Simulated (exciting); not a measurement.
**Electron–core-hole interaction in the O K spectrum of Y2CN2O2**

How far do the exchange and direct terms reshape the O K edge of Y2CN2O2?

Calculated with exciting sodium; X-ray absorption, core-level Bethe-Salpeter equation, exchange and statically screened direct term, Tamm-Dancoff, all-electron LAPW+lo LDA.

## Step 1: The starting structure

The structure is trigonal, space group P-3m1 (No. 164). Conventional cell: a = 3.699 Å, b = 3.699 Å, c = 8.169 Å, α = 90.00°, β = 90.00°, γ = 120.00°. Nearest to Y lie 4 O at 2.22 to 2.29 Å and 3 N at 2.56 Å. Nearest to O lie 4 Y at 2.22 to 2.29 Å. N has 1 C at 1.23 Å and 3 Y at 2.56 Å nearest. Nearest to C lie 2 N at 1.23 Å. Farther neighbours and most contacts between anions are not listed.

Structure file:

```xyz
7
Lattice="3.6990 0.0000 0.0000 -1.8495 3.2034 0.0000 0.0000 0.0000 8.1689" Properties=species:S:1:pos:R:3 pbc="T T T"
Y     1.8495    1.0678    2.6343
Y     0.0000    2.1356    5.5346
O     1.8495    1.0678    4.9286
O     0.0000    2.1356    3.2403
N     0.0000    0.0000    6.9423
N     0.0000    0.0000    1.2266
C     0.0000    0.0000    0.0000
```

Differences between curves are given as r.m.s. difference over r.m.s. height.

## Step 2: Ground state

The species files are the program's own, with muffin-tin radii set in the input.

The input, input.xml:

```
<input>
  <title>Y2CN2O2</title>
  <structure speciespath="." autormt="false" epslat="1.0e-5">
    <crystal>
      <basevect>6.9900763293 0.0000000000 0.0000000000</basevect>
      <basevect>-3.4950381646 6.0535836756 0.0000000000</basevect>
      <basevect>0.0000000000 0.0000000000 15.4368990958</basevect>
    </crystal>
    <species speciesfile="Y.xml" rmt="1.706">
      <atom coord="0.6666666667 0.3333333333 0.3224803200"/>
      <atom coord="0.3333333333 0.6666666667 0.6775196800"/>
    </species>
    <species speciesfile="O.xml" rmt="1.630">
      <atom coord="0.6666666667 0.3333333333 0.6033406700"/>
      <atom coord="0.3333333333 0.6666666667 0.3966593300"/>
    </species>
    <species speciesfile="N.xml" rmt="1.124">
      <atom coord="0.0000000000 0.0000000000 0.8498500600"/>
      <atom coord="0.0000000000 0.0000000000 0.1501499400"/>
    </species>
    <species speciesfile="C.xml" rmt="1.124">
      <atom coord="0.0000000000 0.0000000000 0.0000000000"/>
    </species>
  </structure>
  <groundstate do="fromscratch" xctype="LDA_PW" ngridk="5 5 2" rgkmax="6.5" gmaxvr="15" nempty="8" swidth="0.001" maxscl="100" epsengy="1e-5"/>
</input>
```

Started as:

```
OMP_NUM_THREADS=1 mpirun -n 4 exciting
```

Numbers of over 12 decimals in the logs are rounded to 6 here.

Log:

```text
EXCITING SODIUM started
********************************************************************************
* Ground-state run starting from atomic densities                              *
********************************************************************************
+ Starting initialization                                                      +
[... lattice and species ...]
 Spin treatment                             :    spin-unpolarised
 Number of Bravais lattice symmetries       :      24
[...]
+ Self-consistent loop stopped                                                 +
 STATE.OUT is written
********************************************************************************
* Groundstate module stopped                                                   *
********************************************************************************
 Total time spent (seconds)                 :       575.05
- CAUTION! Warnings have been written in file WARNING.OUT !                    -
| EXCITING SODIUM stopped                                                      =
[key lines of the parts left out:]
Total energy                               :     -7060.50975181
Fermi energy                               :         0.28246908
```

It took 9.6 min on 4 MPI ranks of Arm Neoverse V2, shared host.

The warnings file holds hints only, no warning.

The mesh shows a gap of 3.72 eV. Core levels (Dirac, from the valence top):

```
atom  level  energy (eV)
   Y  2s1/2      -2299.0
   Y  2p1/2      -2099.6
   Y  2p3/2      -2023.0
   Y  3s1/2       -359.5
   Y  3p1/2       -286.1
   Y  3p3/2       -274.1
   Y  3d3/2       -144.4
   Y  3d5/2       -142.3
   O  1s1/2       -499.8
   N  1s1/2       -371.3
   C  1s1/2       -262.7
```

## Step 3: A richer basis for the empty states

Each species file gets more local orbitals, built from u and its energy derivative at 0.15 Ha and u at 0.9 Ha.

input.xml is that of step 2.

The input, SPECIES.xml, added lines:

```
<lo l="L">  <!-- L = 0, 1, 2 -->
  <wf matchingOrder="0" trialEnergy="0.1500" searchE="false"/>
  <wf matchingOrder="1" trialEnergy="0.1500" searchE="false"/>
  <wf matchingOrder="0" trialEnergy="0.9000" searchE="false"/>
</lo>
```

Started as:

```
OMP_NUM_THREADS=1 mpirun -n 4 exciting
```

Log:

```text
EXCITING SODIUM started
********************************************************************************
* Ground-state run starting from atomic densities                              *
********************************************************************************
+ Starting initialization                                                      +
[... lattice and species ...]
 Spin treatment                             :    spin-unpolarised
 Number of Bravais lattice symmetries       :      24
[...]
+ Self-consistent loop stopped                                                 +
 STATE.OUT is written
********************************************************************************
* Groundstate module stopped                                                   *
********************************************************************************
 Total time spent (seconds)                 :       664.58
- CAUTION! Warnings have been written in file WARNING.OUT !                    -
| EXCITING SODIUM stopped                                                      =
[key lines of the parts left out:]
Total energy                               :     -7060.51040805
Fermi energy                               :         0.28257837
```

It took 11 min on 4 MPI ranks.

Against the first ground state the total energy moves by -3 meV an atom and the gap by 0.00 eV.

## Step 4: Screening, kernels and BSE for O atom 3

The absorber has 3 Y at 2.22 Å and 1 Y at 2.29 Å (distorted tetrahedral, site symmetry 3m).

Changes to input.xml since step 3:

```diff
@@ -24,3 +24,20 @@
   </structure>
-  <groundstate do="fromscratch" xctype="LDA_PW" ngridk="5 5 2" rgkmax="6.5" gmaxvr="15" nempty="8" swidth="0.001" maxscl="100" epsengy="1e-5"/>
+  <groundstate do="skip" xctype="LDA_PW" ngridk="5 5 2" rgkmax="6.5" gmaxvr="15" nempty="8" swidth="0.001" maxscl="100" epsengy="1e-5"/>
+  <xs xstype="BSE" ngridk="4 4 2" ngridq="4 4 2" vkloff="0.097 0.273 0.493" rgkmax="6.5" nempty="48" gqmax="3" lmaxapwwf="5" lmaxemat="2" broad="0.01654" tevout="true">
+    <energywindow intv="18.061 19.678" points="439"/>
+    <screening screentype="full" nempty="73"/>
+    <BSE xas="true" xasspecies="2" xasatom="1" xasedge="K" bsetype="singlet" nstlxas="1 44"/>
+    <qpointset>
+      <qpoint>0 0 0</qpoint>
+    </qpointset>
+    <plan>
+      <doonly task="xsgeneigvec"/>
+      <doonly task="writepmatxs"/>
+      <doonly task="scrgeneigvec"/>
+      <doonly task="scrwritepmat"/>
+      <doonly task="screen"/>
+      <doonly task="scrcoulint"/>
+      <doonly task="exccoulint"/>
+    </plan>
+  </xs>
 </input>
```

The input, input.xml for the last start (plan only):

```
  <plan>
    <doonly task="bse"/>
  </plan>
```

Started as:

```
OMP_NUM_THREADS=1 mpirun -n 4 exciting
OMP_NUM_THREADS=4 exciting
```

Log:

```text
| EXCITING SODIUM started for task xsgeneigvec ( 301)                          =
One-shot GS runs for BSE calculations
One-shot GS runs for k+qmt/2 grids
Info(xsgeneigvec): Generating eigenvectors for Q-point      1
Info(xsgeneigvec): Generation of eigenvectors finished
| EXCITING SODIUM started for task writepmatxs ( 320)                          =
Info(writepmatxs): Momentum matrix elements finished
| EXCITING SODIUM started for task scrgeneigvec ( 401)                         =
One-shot GS runs for BSE calculations
One-shot GS runs for k+qmt/2 grids
[...]
Info(setup_bse_block): Setting up RR part of hamiltonian
Info(setup_bse_block): Singlet spin state
Info(bse): Diagonalizing RR Hamiltonian (TDA)
Info(bse): Invoking Lapack routine ZHEEVR
      2816 eigen solutions found in the interval:
         i1=       1 i2=    2816
Info(bse): Writing excition energies and oscillator strengths to text file.
Info(makespectrum_dist): Making spectrum using formula for coupling with time reversed AR basis.
Info(makespectrum_dist): Using formalism for vanishing momentum transfer.
Info(writederived): Writing quantities derived from the macroscopic dielectric function.
Info(bselauncher): Spectrum finished for iqmt=  1
Info(bselauncher): All done for BSE type singlet
```

Run time: 21 min. Hardware: 4 MPI ranks.

Wall time by task: xsgeneigvec 1.8 min, writepmatxs 7.7 s, scrgeneigvec 1.8 min, scrwritepmat 11 s, screen 3.2 min, scrcoulint 6.7 min, exccoulint 6.9 min, bse 13 s.

The O K spectrum of O atom 3 (energy from the Kohn–Sham onset, core level to the lowest empty state found on the meshes used, 503.46 eV; the ground-state mesh sets it, and the shifted mesh has its lowest transition 0.23 eV above it; Im ε scaled to the maximum of the singlet run; cut below the end of the band set):

```
E (eV)  isotropic  ε ⊥ c  ε ∥ c
  -5.0       0.02   0.02   0.02
  -4.5       0.03   0.03   0.02
  -4.0       0.03   0.03   0.03
  -3.5       0.04   0.04   0.04
  -3.0       0.06   0.06   0.05
  -2.5       0.09   0.09   0.07
  -2.0       0.14   0.16   0.11
  -1.5       0.30   0.35   0.19
  -1.0       0.77   0.94   0.43
  -0.5       0.94   0.88   1.04
   0.0       0.65   0.51   0.94
   0.5       0.53   0.43   0.73
   1.0       0.54   0.52   0.58
   1.5       0.58   0.50   0.72
   2.0       0.59   0.51   0.75
   2.5       0.54   0.50   0.62
   3.0       0.57   0.60   0.51
   3.5       0.61   0.73   0.38
   4.0       0.54   0.67   0.27
   4.5       0.45   0.56   0.22
   5.0       0.36   0.42   0.24
   5.5       0.32   0.34   0.28
   6.0       0.35   0.31   0.43
   6.5       0.33   0.30   0.39
   7.0       0.27   0.26   0.31
   7.5       0.25   0.23   0.28
   8.0       0.29   0.27   0.32
   8.5       0.34   0.33   0.37
   9.0       0.34   0.34   0.35
   9.5       0.32   0.30   0.36
  10.0       0.34   0.34   0.33
  10.5       0.30   0.32   0.27
  11.0       0.30   0.31   0.26
  11.5       0.32   0.30   0.35
  12.0       0.35   0.29   0.48
  12.5       0.31   0.25   0.43
  13.0       0.23   0.20   0.29
  13.5       0.21   0.19   0.23
  14.0       0.21   0.20   0.22
  14.5       0.19   0.19   0.20
  15.0       0.16   0.17   0.15
  15.5       0.14   0.15   0.13
  16.0       0.14   0.15   0.11
  16.5       0.16   0.19   0.11
  17.0       0.19   0.23   0.11
  17.5       0.19   0.24   0.10
  18.0       0.18   0.21   0.11
  18.5       0.17   0.19   0.11
  19.0       0.18   0.20   0.14
  19.5       0.15   0.16   0.14
  20.0       0.14   0.13   0.15
  20.5       0.13   0.12   0.15
```

Maxima (height): -0.7 eV (1.00), 1.8 eV (0.60), 3.4 eV (0.62), 6.1 eV (0.36), 8.7 eV (0.36), 9.9 eV (0.34) and 12.1 eV (0.35); 1 lower ones aren't listed.

The Hamiltonian has 2816 rows. The lowest groups of eigenvalues and the brightest ones, on the scale above (the program counts from the shifted mesh's onset, 0.23 eV higher). Core spinors bring spin-forbidden partners, so dark means forbidden by spin or by symmetry, and the shifted mesh splits states that symmetry would keep together:

```
energy (eV)  states within 10 meV  relative strength
     -0.827                     1               dark
     -0.815                     1               dark
     -0.800                     1               0.97
     -0.787                     1               1.00
     -0.476                     1               dark
     -0.465                     1               0.36
     -0.370                     1               0.45
      3.744                     4               0.10
      6.171                     4               0.21
     12.119                     2               0.11
```

## Step 5: Independent particles

Changes to input.xml since step 4:

```diff
@@ -28,3 +28,3 @@
     <screening screentype="full" nempty="73"/>
-    <BSE xas="true" xasspecies="2" xasatom="1" xasedge="K" bsetype="singlet" nstlxas="1 44"/>
+    <BSE xas="true" xasspecies="2" xasatom="1" xasedge="K" bsetype="IP" nstlxas="1 44"/>
     <qpointset>
@@ -33,9 +33,3 @@
     <plan>
-      <doonly task="xsgeneigvec"/>
-      <doonly task="writepmatxs"/>
-      <doonly task="scrgeneigvec"/>
-      <doonly task="scrwritepmat"/>
-      <doonly task="screen"/>
-      <doonly task="scrcoulint"/>
-      <doonly task="exccoulint"/>
+      <doonly task="bse"/>
     </plan>
```

Started as:

```
OMP_NUM_THREADS=4 exciting
```

Log:

```text
| EXCITING SODIUM started for task bse ( 445)                                  =
Info(bselauncher): Init time:    0.846381
Info(bselauncher): Setting up and diagonalizing BSE Hamiltonian.
Info(bselauncher): Using momentum transfer vectors from list :   1 to  1
Info(bselauncher): Distributing qmt-points over   1 processes.
Info(bselauncher): BSE type: IP
Info(bselauncher): Momentum transfer list index: iqmt=  1
Info(bselauncher): Momentum transfer: vqmtl=   0.000   0.000   0.000
Info(bse): Inspecting occupations...
Info(setranges_modxs): Number of non-reduced k-points:       32
[...]
highest unoccupied state:  68
  Opening gap with a scissor of:      0.000/H      0.000/eV
Info(select_transitions): Number of participating transitions:    2816
Info(bse): Selecting transitions...
Info(bse):bsegap (eV):   503.696225
Info(bse): IP requested, nothing much to do
Info(bse): Writing excition energies and oscillator strengths to text file.
Info(makespectrum_dist): Making spectrum using formula for coupling with time reversed AR basis.
Info(makespectrum_dist): Using formalism for vanishing momentum transfer.
Info(writederived): Writing quantities derived from the macroscopic dielectric function.
Info(bselauncher): Spectrum finished for iqmt=  1
Info(bselauncher): All done for BSE type IP
```

The job ended after 1.5 s (4 threads).

Maxima (height): 0.9 eV (0.43), 4.1 eV (0.46), 5.6 eV (0.57), 10.9 eV (0.39) and 13.5 eV (0.49); 3 lower ones aren't listed. The spectrum differs from the singlet run by 59 % r.m.s. Moving the earlier curve by +2.1 eV leaves 34 %. The highest maximum lies at 5.6 eV (0.57), against -0.7 eV (1.00).

## Step 6: Exchange alone

Changes to input.xml since step 5:

```diff
@@ -28,3 +28,3 @@
     <screening screentype="full" nempty="73"/>
-    <BSE xas="true" xasspecies="2" xasatom="1" xasedge="K" bsetype="IP" nstlxas="1 44"/>
+    <BSE xas="true" xasspecies="2" xasatom="1" xasedge="K" bsetype="RPA" nstlxas="1 44"/>
     <qpointset>
```

Started as:

```
OMP_NUM_THREADS=4 exciting
```

Log:

```text
| EXCITING SODIUM started for task bse ( 445)                                  =
Info(bselauncher): Init time:    0.839104
Info(bselauncher): Setting up and diagonalizing BSE Hamiltonian.
Info(bselauncher): Using momentum transfer vectors from list :   1 to  1
Info(bselauncher): Distributing qmt-points over   1 processes.
Info(bselauncher): BSE type: RPA
Info(bselauncher): Momentum transfer list index: iqmt=  1
Info(bselauncher): Momentum transfer: vqmtl=   0.000   0.000   0.000
Info(bse): Inspecting occupations...
Info(setranges_modxs): Number of non-reduced k-points:       32
[...]
Info(setup_bse_block): Setting up RR part of hamiltonian
Info(setup_bse_block): Using RPA approximation
Info(bse): Diagonalizing RR Hamiltonian (TDA)
Info(bse): Invoking Lapack routine ZHEEVR
      2816 eigen solutions found in the interval:
         i1=       1 i2=    2816
Info(bse): Writing excition energies and oscillator strengths to text file.
Info(makespectrum_dist): Making spectrum using formula for coupling with time reversed AR basis.
Info(makespectrum_dist): Using formalism for vanishing momentum transfer.
Info(writederived): Writing quantities derived from the macroscopic dielectric function.
Info(bselauncher): Spectrum finished for iqmt=  1
Info(bselauncher): All done for BSE type RPA
```

It took 14 s on 4 threads.

Maxima (height): 0.9 eV (0.41), 1.5 eV (0.40), 4.2 eV (0.46), 5.7 eV (0.56) and 13.5 eV (0.49); 4 lower ones aren't listed. The spectrum differs from the independent-particle run by 2 % r.m.s.

## Step 7: Direct term alone

Changes to input.xml since step 6:

```diff
@@ -28,3 +28,3 @@
     <screening screentype="full" nempty="73"/>
-    <BSE xas="true" xasspecies="2" xasatom="1" xasedge="K" bsetype="RPA" nstlxas="1 44"/>
+    <BSE xas="true" xasspecies="2" xasatom="1" xasedge="K" bsetype="triplet" nstlxas="1 44"/>
     <qpointset>
```

Started as:

```
OMP_NUM_THREADS=4 exciting
```

Log:

```text
| EXCITING SODIUM started for task bse ( 445)                                  =
Info(bselauncher): Init time:    0.845395
Info(bselauncher): Setting up and diagonalizing BSE Hamiltonian.
Info(bselauncher): Using momentum transfer vectors from list :   1 to  1
Info(bselauncher): Distributing qmt-points over   1 processes.
Info(bselauncher): BSE type: triplet
Info(bselauncher): Momentum transfer list index: iqmt=  1
Info(bselauncher): Momentum transfer: vqmtl=   0.000   0.000   0.000
Info(bse): Inspecting occupations...
[...]
Info(setup_bse_block): Setting up RR part of hamiltonian
Info(setup_bse_block): Triplet spin state
Info(bse): Diagonalizing RR Hamiltonian (TDA)
Info(bse): Invoking Lapack routine ZHEEVR
      2816 eigen solutions found in the interval:
         i1=       1 i2=    2816
Info(bse): Writing excition energies and oscillator strengths to text file.
Info(makespectrum_dist): Making spectrum using formula for coupling with time reversed AR basis.
Info(makespectrum_dist): Using formalism for vanishing momentum transfer.
Info(writederived): Writing quantities derived from the macroscopic dielectric function.
Info(bselauncher): Spectrum finished for iqmt=  1
Info(bselauncher): All done for BSE type triplet
```

Elapsed: 14 s, on 4 threads.

Maxima (height): -0.8 eV (1.05), 1.8 eV (0.60), 3.3 eV (0.61), 6.1 eV (0.35) and 8.7 eV (0.35); 3 lower ones aren't listed. The spectrum differs from the singlet run by 3 % r.m.s. The highest maximum lies at -0.8 eV (1.05), against -0.7 eV (1.00).

(Part 1 of 2 ends here.)

[Banner, clock and machine lines of the logs are left out without a mark of their own.]

[Logs are printed without paths, hosts, clocks, repeated set-up lines and the standing remarks that a program may print on its own settings, such as how far it seeks lower states.]

[Hosts, paths, dates, database ids (printed as entryN), source tags and the programs' standing remarks are cut or masked in the printed files.]
